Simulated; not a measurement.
## Ca on Ir(111): change of the work function

How does one ordered layer of Ca (fcc site) change the work function of Ir(111), and what dipole does each adsorbate carry?

Calculated with an electronic-structure code; plane-wave DFT, PBEsol, built-in PAW.

Report form: the programs' logs are mostly left out.

## Step 1: Set-up

The cell holds 4 atoms: 4 Ir. Its edges and angles: a = 2.715 Å, b = 2.715 Å, c = 24.651 Å, α = 90.0°, β = 90.0°, γ = 60.0°. Vacuum lies along c.

## Step 2: The clean slab

The bare slab comes first, as the zero from which every change is counted. The two lowest layers are held at bulk places and the upper ones relax. The dipole correction removes the false field that a one-sided slab makes across the periodic vacuum, so each face gets a flat vacuum level of its own.

The input, input.yaml:

```yaml
crystal:
  lattice:
    - [2.7152900398, 0.0, 0.0]
    - [1.3576450199, 2.3515101531, 0.0]
    - [0.0, 0.0, 24.6510751011]
  atoms:
    - { symbol: Ir, position: [0.0, 0.0, 0.3650956383] }
    - { symbol: Ir, position: [0.3333333333, 0.3333333333, 0.4550318794] }
    - { symbol: Ir, position: [0.6666666667, 0.6666666667, 0.5449681206] }
    - { symbol: Ir, position: [0.0, 0.0, 0.6349043617] }
kpoints:
  mp_grid: { grid: [13, 13, 1] }
hamiltonian:
  xc: pbesol
scf:
  occupations: { method: fermi_dirac, width: 0.1 }
  convergence: { dr2_threshold: 1.0e-08 }
efield:
  axis: 3
  dipole_correction: true
  ramp_position: 0.97
  ramp_width: 0.06
relax:
  f_tol: 0.02
  max_steps: 60
  constraints: [{ sites: [0, 1] }]
output:
  write_potential: true
  write_density: true
  volumetric_format: npy
```

On the command line:

```sh
> dft run input.yaml --threads 4 --pin off --max-ram 6144MiB --backend cpu --events-out ev --progress --plain --runs-dir out
```

It took 15 s on 4 threads of Arm Neoverse V1, shared host; peak memory 0.48 GiB; 56 s of CPU time.

Relaxation path:

```csv
step,energy less that of the first step (eV),largest force component (eV/Å)
1,0.0000,0.5906
2,0.0126,0.9144
3,-0.0260,0.0579
4,-0.0261,0.0130
```

Relaxation step 2 was tried and not accepted.

The run keeps the 6 symmetry operations that it works with, so distortions that break them were not tested.

The atoms that moved most (Å):

```csv
atom,dx,dy,dz,length
Ir4,0.000,0.000,-0.091,0.091
Ir3,0.000,0.000,-0.042,0.042
```

Final coordinates:

```xyz
4
Lattice="2.7153 0.0000 0.0000 1.3576 2.3515 0.0000 0.0000 0.0000 24.6511" Properties=species:S:1:pos:R:3
Ir    0.0000    0.0000    9.0000
Ir    1.3576    0.7838   11.2170
Ir    2.7153    1.5677   13.3923
Ir    0.0000    0.0000   15.5598
```

Numbers from this step:

```yaml
energy_at_zero_smearing: -47193.9963 eV
work_function_upper_face: 5.599 eV
work_function_lower_face: 5.629 eV
dipole_along_the_normal: 0.001044 e·Å
step_between_the_vacuum_levels: -0.02960 eV
```

Running mean over 2.217 Å of the planar mean; the ramp of the sawtooth is left out. The electron's electrostatic potential energy less the Fermi level by z:

```csv
z (Å),electron's electrostatic potential energy less the Fermi level (eV)
3.5,5.63
4.0,5.63
4.5,5.63
5.0,5.62
5.5,5.61
6.0,5.56
6.5,5.33
7.0,4.43
7.5,0.941
8.0,-5.36
8.5,-10.7
9.0,-12.6
9.5,-13.0
10.0,-13.2
10.5,-13.3
11.0,-13.5
11.5,-13.7
12.0,-14.0
12.5,-14.0
13.0,-13.8
13.5,-13.7
14.0,-13.9
14.5,-13.9
15.0,-13.5
15.5,-12.8
16.0,-11.2
16.5,-6.18
17.0,0.245
17.5,4.15
18.0,5.24
18.5,5.51
19.0,5.58
19.5,5.59
20.0,5.60
20.5,5.60
21.0,5.60
21.5,5.60
```

The relaxation took 4 steps and lowered the energy by 0.026 eV; the largest force on the free atoms ends at 0.013 eV/Å.

The work function of the upper face is 5.60 eV.

## Step 3: The covered slab

System of this step: Ca/Ir(111). The cell holds 17 atoms: 16 Ir and 1 Ca. Its edges and angles: a = 5.431 Å, b = 5.431 Å, c = 27.496 Å, α = 90.0°, β = 90.0°, γ = 60.0°. Vacuum lies along c.

The clean slab as it ended is repeated in the plane and the adsorbate is set on one face; the cell's size fixes the coverage, and the k-mesh shrinks with it to keep the sampling density about even. Adsorbate and upper layers relax, since the dipole depends on the height.

The input, input.yaml:

```yaml
crystal:
  lattice:
    - [5.4305800796, 0.0, 0.0]
    - [2.7152900398, 4.7030203062, 0.0]
    - [0.0, 0.0, 27.4960083564]
  atoms:
    - { symbol: Ir, position: [0.0, 0.0, 0.327320238] }
    - { symbol: Ir, position: [0.1666666667, 0.1666666667, 0.4079510338] }
    - { symbol: Ir, position: [0.3333333333, 0.3333333333, 0.487065073] }
    - { symbol: Ir, position: [0.0, 0.0, 0.5658930938] }
    - { symbol: Ir, position: [0.0, 0.5, 0.327320238] }
    - { symbol: Ir, position: [0.1666666667, 0.6666666667, 0.4079510338] }
    - { symbol: Ir, position: [0.3333333333, 0.8333333333, 0.487065073] }
    - { symbol: Ir, position: [0.0, 0.5, 0.5658930938] }
    - { symbol: Ir, position: [0.5, 0.0, 0.327320238] }
    - { symbol: Ir, position: [0.6666666667, 0.1666666667, 0.4079510338] }
    - { symbol: Ir, position: [0.8333333333, 0.3333333333, 0.487065073] }
    - { symbol: Ir, position: [0.5, 0.0, 0.5658930938] }
    - { symbol: Ir, position: [0.5, 0.5, 0.327320238] }
    - { symbol: Ir, position: [0.6666666667, 0.6666666667, 0.4079510338] }
    - { symbol: Ir, position: [0.8333333333, 0.8333333333, 0.487065073] }
    - { symbol: Ir, position: [0.5, 0.5, 0.5658930938] }
    - { symbol: Ca, position: [0.1666666667, 0.1666666667, 0.672679762] }
kpoints:
  mp_grid: { grid: [7, 7, 1] }
hamiltonian:
  xc: pbesol
scf:
  occupations: { method: fermi_dirac, width: 0.1 }
  convergence: { dr2_threshold: 1.0e-08 }
efield:
  axis: 3
  dipole_correction: true
  ramp_position: 0.97
  ramp_width: 0.06
relax:
  f_tol: 0.02
  max_steps: 60
  constraints: [{ sites: [0, 1, 4, 5, 8, 9, 12, 13] }]
output:
  bader: true
  dos: { projected: true, e_range: [-8, 4] }
  write_potential: true
  write_density: true
  volumetric_format: npy
  elf: true
```

Run time: 5 min. Hardware: 4 threads; peak memory 2.9 GiB.

Step by step:

```csv
step,energy less that of the first step (eV),largest force component (eV/Å)
1,0.0000,1.8830
2,-0.4157,1.7058
3,-0.7149,1.0910
4,-0.8432,0.2017
5,-0.8544,0.0811
6,-0.8548,0.0097
```

The run keeps the 6 symmetry operations that it works with, so distortions that break them were not tested.

The atoms that moved most (Å):

```csv
atom,dx,dy,dz,length
Ca17,0.000,0.000,-0.626,0.626
Ir16,0.000,0.000,0.066,0.066
Ir15,0.000,0.000,-0.047,0.047
Ir4,-0.028,-0.016,0.019,0.038
Ir12,0.028,-0.016,0.019,0.038
Ir8,0.000,0.032,0.019,0.038
Ir11,-0.001,0.001,0.021,0.021
Ir7,0.000,-0.001,0.021,0.021
```

This step gave:

| Property | Result |
| --- | --- |
| energy at zero smearing | -190571.5856 eV |
| work function, upper face | 2.051 eV |
| work function, lower face | 5.627 eV |
| dipole along the normal | 0.5047 e·Å |
| step between the vacuum levels | -3.576 eV |

Running mean over 2.217 Å of the planar mean; the ramp of the sawtooth is left out. Table of electron's electrostatic potential energy less the Fermi level by z:

```csv
z (Å),electron's electrostatic potential energy less the Fermi level (eV)
3.5,5.63
4.0,5.63
4.5,5.63
5.0,5.62
5.5,5.61
6.0,5.55
6.5,5.33
7.0,4.42
7.5,0.923
8.0,-5.38
8.5,-10.7
9.0,-12.6
9.5,-13.0
10.0,-13.2
10.5,-13.3
11.0,-13.4
11.5,-13.6
12.0,-13.9
12.5,-13.9
13.0,-13.7
13.5,-13.5
14.0,-13.6
14.5,-13.6
15.0,-13.3
15.5,-12.9
16.0,-11.8
16.5,-8.18
17.0,-3.57
17.5,-1.07
18.0,-0.903
18.5,-0.861
19.0,-0.0465
19.5,0.956
20.0,1.50
20.5,1.76
21.0,1.90
21.5,1.97
22.0,2.01
22.5,2.03
23.0,2.04
23.5,2.05
24.0,2.05
```

The density of states has structure finer than the step of the table below, so its rows give means over 0.25 eV, whole bins alone (the curve runs from -8 to 1.98 eV). Peaks (eV: height): -7.310: 36.4, -5.020: 46.4, -3.970: 49.7, -3.700: 39.2, -3.430: 43.0, -3.070: 42.8, -1.290: 47.3.

Table of density of states by energy, zero at the Fermi level; means over each step:

```csv
energy (eV),density of states (states/eV a cell)
-7.75,8.41
-7.50,9.31
-7.25,13.5
-7.00,13.0
-6.75,15.5
-6.50,19.2
-6.25,18.6
-6.00,15.5
-5.75,10.6
-5.50,16.6
-5.25,15.7
-5.00,17.4
-4.75,15.8
-4.50,11.9
-4.25,18.0
-4.00,25.6
-3.75,26.8
-3.50,30.3
-3.25,24.2
-3.00,29.3
-2.75,19.8
-2.50,13.9
-2.25,16.2
-2.00,26.0
-1.75,13.3
-1.50,12.0
-1.25,26.7
-1.00,22.0
-0.75,20.2
-0.50,16.7
-0.25,15.2
0.00,19.6
0.25,19.6
0.50,21.7
0.75,24.9
1.00,16.9
1.25,13.8
1.50,10.0
1.75,5.23
```

Projected DOS per atom over height of the atomic layer and energy from the Fermi level. Layers: Ir4 Ir4 Ir4 Ir4 Ca from below.

Ten even steps from '_' (0.01 states/eV) to '@' (2.21 states/eV), each cell a mean:
```
........__
::::--::..
++****==::
**++++++--
++======..
++----**__
##====**__
++--==++__
**====++..
++----++..
@@----##__
##****@@__
######%%__
==++++++__
--====--__
==++====__
========__
--====--__
--****==__
..++**::__
..====..__
__::::..__
```
Columns: height of the atomic layer (Å) from 9 to 17.9; rows upwards: energy from the Fermi level (eV) from -7.96 to 1.95.

ELF in the ca plane at fractional y = 0.167, with atoms of Ir and Ca within 0.2 Å of it. It is the smooth field of the valence electrons, not physical close to the nuclei.

Ten even steps from '0' (0.00) to '9' (0.85), each cell a mean:
```
45433333333355434345444211100012222100000000
45433333333345433345434320000012211100000000
33333356533333333333333331101111111000000000
33333577753333322233333322111111110000000000
33333574753333321234433222111111100000000000
33333577753333322233333322111111110000000000
33333345433333333334333331100111111000000000
45433333333355434345434310000012221100000000
45433333333345434344433212210012322100000000
33333356533333333333332269862002332110000000
33333577753333322233431599994001333210000000
43333574753333321234431699995101333210000000
33333577753333322233331599984001333210000000
33333345433333333333332158851002332110000000
```
Columns run along c (16.0 Å, from fractional 0.32 to 0.90 of the cell), rows up along a (5.4 Å). Atoms in or near the plane, at fractional coordinates: Ir at (0.41, 0.17), Ir at (0.41, 0.67), Ca at (0.65, 0.17).

Valence density in the ca plane at fractional y = 0.167, with atoms of Ir and Ca within 0.2 Å of it. It is the smooth field of the valence electrons, not physical close to the nuclei.

Ten steps, logarithmic in the rise over the least value, from '0' (0.0 e/Å³) to '9' (9.0 e/Å³), each cell a mean:
```
66643334333466543466542211100000000000000000
56543344433466543456542110000000000000000000
45433467643345433345432100000000000000000000
33334699964333322233321100000000000000000000
33334799974333322233321100000000000000000000
33334689864333332334321100000000000000000000
55433466643345433455432100000000000000000000
66643334333466544466542110000000000000000000
56543344433466543456542222210000000000000000
45433467643345433344432356531000000000000000
33334699964333322233323578862000000000000000
33334799974333322233323589863000000000000000
33334689864333332233332478752000000000000000
55433466643345433345432345531000000000000000
```
Columns run along c (16.0 Å, from fractional 0.32 to 0.90 of the cell), rows up along a (5.4 Å). Atoms in or near the plane, at fractional coordinates: Ir at (0.41, 0.17), Ir at (0.41, 0.67), Ca at (0.65, 0.17).

Electrostatic potential energy in the ca plane at fractional y = 0.167, with atoms of Ir and Ca within 0.2 Å of it. With pseudopotentials it is smooth inside the atoms' cores, unlike the true potential.

Ten even steps from '0' (-52 eV) to '9' (10 eV), each cell a mean:
```
54589988899854588854689998899999999999999999
54589988899854588854689999999999999999999999
77789743478877789877899999999999999999999999
99998400048998999999999999999999999999999999
99997200027999999999999999999999999999999999
98898400048998999998999999999999999999999999
76789854579876789876799999999999999999999999
54589988899854588754689999999999999999999999
54589988899854588865689988889999999999999999
77789743478877789987899864578999999999999999
99998400048998999999998620158999999999999999
99997200027999999999998500047899999999999999
98898400048998999999998620158999999999999999
76789854579876789877799875678999999999999999
```
Columns run along c (16.0 Å, from fractional 0.32 to 0.90 of the cell; values clipped at the 3rd and 97th percentile), rows up along a (5.4 Å). Atoms in or near the plane, at fractional coordinates: Ir at (0.41, 0.17), Ir at (0.41, 0.67), Ca at (0.65, 0.17).

The relaxation took 6 steps and lowered the energy by 0.85 eV; the largest force on the free atoms ends at 0.0097 eV/Å.

By hand: a sheet of dipoles makes a step −p/(ε₀A) in the electron's potential. With e/ε₀ = 180.95 V·Å, p = 0.5047 e·Å and A = 25.54 Å², that is −180.95 × (0.5047) / 25.54 = -3.576 eV, and the two vacuum levels of the run differ by -3.576 eV.

The covered face has 2.05 eV, -3.55 eV against the clean one; the bare back face has moved by -0.00 eV, a measure of how thin the slab is.

## Step 4: Work function against coverage

This step: plane-wave DFT, PBEsol, built-in PAW; work function against coverage.

The runs are now put side by side.

This step gave:

```yaml
work_function_of_the_clean_face: 5.599 eV
largest_change_of_the_work_function: -3.548 eV
```

The work function of the covered face by coverage:

```csv
coverage (adsorbates/nm²),work function of the covered face (eV)
0.00,5.60
3.92,2.05
```

The dipole per adsorbate comes from the change of the cell's dipole. Coverage, by row:

```csv
coverage (1/nm²),coverage (ML),work function (eV),change (eV),"dipole per adsorbate, positive end outwards (debye)",mean height of the added atoms over the highest substrate atom (Å)
3.915,0.25,2.051,-3.548,2.404,2.244
```

## Step 5: The slab at 0.25 ML, atoms frozen

This step: plane-wave DFT, PBEsol, built-in PAW.

To see where the charge goes, the covered slab, the bare substrate and the adsorbate layer are each run at the same frozen positions and on the same grid.

The input, input.yaml:

```yaml
crystal:
  lattice:
    - [5.4305800796, 0.0, 0.0]
    - [2.7152900398, 4.7030203062, 0.0]
    - [0.0, 0.0, 27.4960083564]
  atoms:
    - { symbol: Ir, position: [0.0, 0.0, 0.327320238] }
    - { symbol: Ir, position: [0.1666666667, 0.1666666667, 0.4079510338] }
    - { symbol: Ir, position: [0.3334925988, 0.3334925988, 0.4878408141] }
    - { symbol: Ir, position: [-0.0034410483, -0.0034410483, 0.5665944974] }
    - { symbol: Ir, position: [0.0, 0.5, 0.327320238] }
    - { symbol: Ir, position: [0.1666666667, 0.6666666667, 0.4079510338] }
    - { symbol: Ir, position: [0.3334925988, 0.8330148024, 0.4878408141] }
    - { symbol: Ir, position: [-0.0034410483, 0.5068820966, 0.5665944974] }
    - { symbol: Ir, position: [0.5, 0.0, 0.327320238] }
    - { symbol: Ir, position: [0.6666666667, 0.1666666667, 0.4079510338] }
    - { symbol: Ir, position: [0.8330148024, 0.3334925988, 0.4878408141] }
    - { symbol: Ir, position: [0.5068820966, -0.0034410483, 0.5665944974] }
    - { symbol: Ir, position: [0.5, 0.5, 0.327320238] }
    - { symbol: Ir, position: [0.6666666667, 0.6666666667, 0.4079510338] }
    - { symbol: Ir, position: [0.8333333333, 0.8333333333, 0.485344474] }
    - { symbol: Ir, position: [0.5, 0.5, 0.5682966497] }
    - { symbol: Ca, position: [0.1666666667, 0.1666666667, 0.649899291] }
kpoints:
  mp_grid: { grid: [7, 7, 1] }
hamiltonian:
  xc: pbesol
scf:
  occupations: { method: fermi_dirac, width: 0.1 }
  convergence: { dr2_threshold: 1.0e-08 }
efield:
  axis: 3
  dipole_correction: true
  ramp_position: 0.97
  ramp_width: 0.06
output:
  write_potential: true
  write_density: true
  volumetric_format: npy
```

The job ended after 53 s (4 threads; peak memory 2.7 GiB).

Numbers from this step:

| Property | Result |
| --- | --- |
| energy at zero smearing | -190571.5857 eV |
| work function, upper face | 2.053 eV |
| dipole along the normal | 0.5045 e·Å |
| step between the vacuum levels | -3.574 eV |

The work function of the upper face is 2.05 eV.

## Step 6: The substrate of the 0.25 ML cell alone

System of this step: Ca/Ir(111), substrate alone, atoms held. The cell holds 16 atoms: 16 Ir. Cell: a = 5.431 Å, b = 5.431 Å, c = 27.496 Å, α = 90.0°, β = 90.0°, γ = 60.0°. Vacuum lies along c.

The second part, atoms unmoved.

Changes to input.yaml since step 5:

```diff
@@ -22,3 +22,2 @@
     - { symbol: Ir, position: [0.5, 0.5, 0.5682966497] }
-    - { symbol: Ca, position: [0.1666666667, 0.1666666667, 0.649899291] }
 kpoints:
```

Run time: 46 s. Hardware: 4 threads; peak memory 2.6 GiB.

Numbers from this step:

| Quantity | Value |
| --- | --- |
| energy at zero smearing | -188775.9647 eV |
| work function, upper face | 5.632 eV |
| dipole along the normal | 0.001442 e·Å |

The work function of the upper face is 5.63 eV.

## Step 7: The adsorbate layer of the 0.25 ML cell alone

System of this step: Ca/Ir(111), adsorbate layer alone, atoms held. The cell holds 1 atom: 1 Ca. Its edges and angles: a = 5.431 Å, b = 5.431 Å, c = 27.496 Å, α = 90.0°, β = 90.0°, γ = 60.0°. Vacuum lies along c.

The third part; a free layer of atoms may carry a moment, so spin is on.

input.yaml, the sections that differ from step 6:

```yaml
crystal:
  lattice:
    - [5.4305800796, 0.0, 0.0]
    - [2.7152900398, 4.7030203062, 0.0]
    - [0.0, 0.0, 27.4960083564]
  atoms:
    - { symbol: Ca, position: [0.1666666667, 0.1666666667, 0.649899291], spin: 1.0 }
magnetization:
  spin_polarized: true
# kpoints, hamiltonian, scf, efield, output: as in step 6
```

It took 6.9 s on 4 threads; peak memory 0.82 GiB; 26 s of CPU time.

This step gave:

```yaml
energy_at_zero_smearing: -1792.0049 eV
dipole_along_the_normal: 3.64e-6 e·Å
```

At this spacing and smearing the free layer keeps no moment.

## Step 8: Where the charge went at 0.25 ML

This step: plane-wave DFT, PBEsol, built-in PAW; density difference on adsorption.

The densities of the parts are taken from that of the whole and averaged over planes; the first moment of what is left gives the step in the potential.

Numbers from this step:

```yaml
largest_charge_moved: 0.01259 e/Å²
potential_step_from_the_moved_charge: -3.564 eV
```

The electron density difference oscillates, so the rows of the table below give means over windows of 1 Å about each position, cut where the curve ends. Its maxima inside the range that stand out by 2 % of the span (Å: e/Å³): 11.3: 3.5e-4, 13.0: 0.00200, 13.7: 0.00338, 15.0: 0.00102, 15.6: -0.00173, 16.8: 0.0227, 18.3: -0.00251. Its minima: 9.7: -4.4e-4, 12.5: -7.0e-4, 13.3: -0.00190, 14.5: -0.00346, 15.3: -0.00495, 15.9: -0.00882, 17.9: -0.00494, 19.0: -0.00807.

Planar mean, whole system less its parts. Table of electron density difference by z; means over each step:

z (Å), electron density difference (e/Å³) and a bar from the least value:
```
        5     0.0000 #########
        6     0.0000 #########
        7     0.0000 ##########
        8    -0.0001 #########
        9     0.0001 ##########
       10    -0.0001 #########
       11     0.0001 ##########
       12    -0.0003 #########
       13     0.0000 #########
       14     0.0001 ##########
       15    -0.0020 #######
       16     0.0001 ##########
       17     0.0145 ##############################
       18    -0.0034 #####
       19    -0.0067 
       20    -0.0027 ######
       21     0.0000 #########
       22     0.0002 ##########
       23     0.0001 ##########
       24     0.0000 #########
       25     0.0000 #########
       26     0.0000 #########
```

(Continued in part 2 of 2.)

[Logs are printed without paths, hosts, clocks, repeated set-up lines and the standing remarks that a program may print on its own settings, such as how far it seeks lower states.]

[Hosts, paths, dates, database ids (printed as entryN), source tags and the programs' standing remarks are cut or masked in the printed files.]

[Maps of the electrostatic potential energy from the program leave out the sawtooth potential of an applied field or a dipole correction, so their vacuum need not be flat; planar profiles and work functions include it.]
